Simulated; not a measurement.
# Stretching the linear Cr chain, part 3 of 3

Wanted: energy, moment and open channels of the linear Cr chain from 12 % compression to 30 % stretch.

DFT PBE, plane waves, PAW; relaxation of a chain's period (the session's first sound run).

So far, conductance of the lead as this run defines it (G₀): step 3 (the chain at a fixed length, period over the relaxed period …) 2.00; step 8 (period over the relaxed period 1.08, k-mesh 1×1×27) 1.74; step 9 (period over the relaxed period 1.13, k-mesh 1×1×26) 1.57; step 10 (period over the relaxed period 1.2, k-mesh 1×1×25) 1.23; step 11 (period over the relaxed period 1.3, k-mesh 1×1×23) 1.01. Also absolute moment (μB): step 2 (relaxing the period) 5.08; step 8 5.13; step 9 5.18; step 10 5.29; step 11 5.41.

## (12) The series together

Times are for 4 threads of Arm Neoverse V1, shared host. The runs compared:

```csv
no.,period over the relaxed period,conductance of the lead as this run defines it (G₀),absolute moment (μB),energy at zero smearing less the lowest (eV),time,memory (GiB)
1,0.88,1.999,5.038,0.2438,28 s,0.59
2,0.92,1.996,5.059,0.09342,26 s,0.52
3,0.96,1.991,5.050,0.02367,20 s,0.5
4,1,1.950,5.093,0,19 s,0.48
5,1.04,1.917,5.102,0.01759,14 s,0.43
6,1.08,1.737,5.133,0.05528,13 s,0.43
7,1.13,1.569,5.177,0.1185,14 s,0.43
8,1.2,1.230,5.286,0.2287,18 s,0.44
9,1.3,1.011,5.411,0.3797,17 s,0.44
```

## (13) The same system on other settings

This step: DFT PBE, plane waves, PAW; channels and complex bands of a perfect chain; changed: output.transmission.temperature = 200.0, output.transmission.e_range = [-5, 2], output.transmission.de = 0.1.

The atoms of the run at the relaxed period are kept and the input is varied, to see whether the result depends on it.

File input.yaml:

```yaml
crystal:
  lattice:
    - [7.5, 0.0, 0.0]
    - [0.0, 7.5, 0.0]
    - [0.0, 0.0, 2.7769400866]
  atoms:
    - { symbol: Cr, position: [0.5, 0.5, 0.0], spin: 4.18 }
magnetization:
  spin_polarized: true
kpoints:
  mp_grid: { grid: [1, 1, 29] }
scf:
  occupations: { method: fermi_dirac, width: 0.05 }
hamiltonian:
  xc: pbe
output:
  transmission:
    e_range: [-5, 2]
    de: 0.1
    kmesh: [1, 1]
    reduced_basis: true
    leads: [[0, 0]]
    temperature: 200.0
  stress: true
```

On the command line:

```console
> dft run input.yaml --threads 4 --pin off --max-ram 8192MiB --backend cpu --events-out ev --progress --plain --runs-dir out
```

Numbers of over 12 decimals in the logs are rounded to 6 here.

What it wrote:

```text
[...]
Crystal: 1 atoms, lattice volume = 156.203 Å³
Basis set: ecut = 420 eV, 3105 PW (Γ)
Bands: 14, of which v1, the nominal top of the filled ones, is band 7 counted from 1 (6 counted from 0)
Symmetry: 16 space group operations
[...]
k-points: 15 of 29
[...]
Starting moments: Σ|m| = 4.18 μB on 1 of 1 site
[...]
SCF iter   8: F=-3374.334595 eV  HF=-3374.334595 eV  |F-HF|=2.32e-10  |Δ(HF+E_count)|=   6.86e-8  Δρ=3.53e-7 (↑3.53e-7 ↓3.15e-7)  dr2=4.05e-10  dr2_m=1.03e-10  M=5.092 μB ∫|m|=5.093 μB  ethr=5.52e-11  ⟨swp⟩=2.3  Hψ=1552  notcnv=0
SCF 1 converged in 8 iterations: F = -3374.334595 eV  dr2 = 4.05e-10
[...]
transmission: 8 of 48 steps passed
transmission: 12 of 48 steps passed
[...]
transmission: 48 of 48 steps passed
SCF converged after 8 iterations
Magnetization: 5.0923 μB (9.5461 up, 4.4539 down)
Absolute magnetization: 5.0927 μB (∫|ρ↑−ρ↓|, with the PAW one-centre terms)
[...]
Per-site moments (μB) at R_I (Å): [(4.184440, 1.145488)]
Free energy (F): -3374.334595 eV
[...]
Internal energy: -3374.323111 eV  (E = F + TS)
E sigma→0 (E₀):  -3374.328853 eV
Entropy (-TS):   -0.011484 eV (-11.484 meV/atom)
Fermi energy:    -2.012180 eV
[...]
--- Stress (GPa, compression-positive) ---
       -0.188902       0.000000       0.000000
        0.000000      -0.188902       0.000000
        0.000000       0.000000       0.046625
  P = ⅓ Tr σ = -0.1104 GPa (-1.104 kbar)
--- Band table (eV; the first three rows and the last of 30) ---
  k-point 0 ↑: bands = [... 3 lower, -45.4776, -5.2694, -3.3412, -2.8972, -2.8869, -1.9358, -1.9358, -0.4584, ... 3 higher]
  k-point 1 ↑: bands = [... 3 lower, -45.4775, -5.2372, -3.3297, -2.8927, -2.8825, -1.9765, -1.9765, -0.4062, ... 3 higher]
  k-point 2 ↑: bands = [... 3 lower, -45.4768, -5.1411, -3.2956, -2.8794, -2.8698, -2.0848, -2.0848, -0.2630, ... 3 higher]
  k-point 14 ↓: bands = [... 3 lower, -41.2828, -0.3105, -0.3105, 1.0544, 1.3053, 1.3496, 1.3608, 4.6119, ... 3 higher]
--- Transmission ---
  basis      : 497 plane waves across, 4 finite elements along
  points     : 1, standing for a mesh of 1 x 1
[...]
crystal 0  : Cr1, at the sites [0, 0], period 2.7769 Å: whole cells are its period
[...]
channels       : 3.000000e0 up, 1.000000e0 down
    conductance    : none, the energies end too early or step too widely for 200 K: set another output.transmission.e_range or a lower de, or, where they end at an eighth of basis.ecutwfc, a higher one
```

Run time: 14 s. Hardware: 4 threads of Arm Neoverse V1, shared host; peak memory 0.45 GiB.

This step gave:

- energy at zero smearing: -3374.3289 eV
- total moment: 5.092 μB
- absolute moment: 5.093 μB
- channels at the energy nearest the Fermi level, spin up: 3

The open channels of the lead by energy, zero at the Fermi level:

```csv
energy (eV),spin up,spin down
-5.00,0,0
-4.80,0,0
-4.60,0,0
-4.40,0,0
-4.20,0,0
-4.10,0,0
-3.90,0,0
-3.70,0,0
-3.50,0,0
-3.30,0,0
-3.10,1,0
-2.90,1,0
-2.70,1,0
-2.50,1,0
-2.40,1,0
-2.20,1,0
-2.00,1,0
-1.80,1,0
-1.60,1,0
-1.40,3,0
-1.20,4,1
-1.00,4,1
-0.80,6,1
-0.60,6,1
-0.50,6,1
-0.30,4,1
-0.10,3,1
0.00,3,1
0.10,1,1
0.30,1,1
0.50,1,1
0.70,1,1
0.90,1,1
1.10,1,1
1.20,1,1
1.40,1,1
1.60,3,1
1.80,2,4
2.00,2,4
```

It took 14 s against 19 s for the run it varies; the program gives no conductance for this window, step and temperature, so that result is lost.

The total moment, absolute moment, channels at the energy nearest the Fermi level, spin up and channels at the energy nearest the Fermi level, spin down stay within 0.2 % plus 0.001 of the run it varies.

## (14) Summary of results

- relaxed cell length: 2.777 Å
- conductance at period × 0.88: 2.00 G₀
- conductance at period × 1.0: 1.95 G₀
- conductance at period × 1.13: 1.57 G₀
- conductance at period × 1.3: 1.01 G₀
- absolute moment at period × 0.88: 5.04 μB
- absolute moment at period × 1.0: 5.09 μB
- absolute moment at period × 1.3: 5.41 μB

What this shows: The moment is 5.04 μB at the shortest period and 5.41 μB at the longest, as longer bonds narrow the bands. The conductance goes from 2.00 G₀ at the shortest period to 1.01 G₀ at the longest, while the magnetic state changes too. Transport is coherent and elastic here: the atoms are frozen, so scattering by vibrations plays no part. No search over magnetic orders was made; another may lie lower. One term of the program's error estimate for a conductance, of a junction or of the perfect wire, reaches 14 % in this session. For the perfect chain only parallel moments were started; its antiparallel and spiral orders were not tested. Conductances of a perfect chain off the multiples of half a G0 come from band edges within the thermal window; the square box also splits pairs of bands that an isolated chain keeps degenerate, which moves such edges. The lead's cell of one atom keeps the chain straight and evenly spaced; a zigzag or dimerised form may lie lower.

[Logs are printed without paths, hosts, clocks, repeated set-up lines and the standing remarks that a program may print on its own settings, such as how far it seeks lower states.]

[Hosts, paths, dates, database ids (printed as entryN), source tags and the programs' standing remarks are cut or masked in the printed files.]
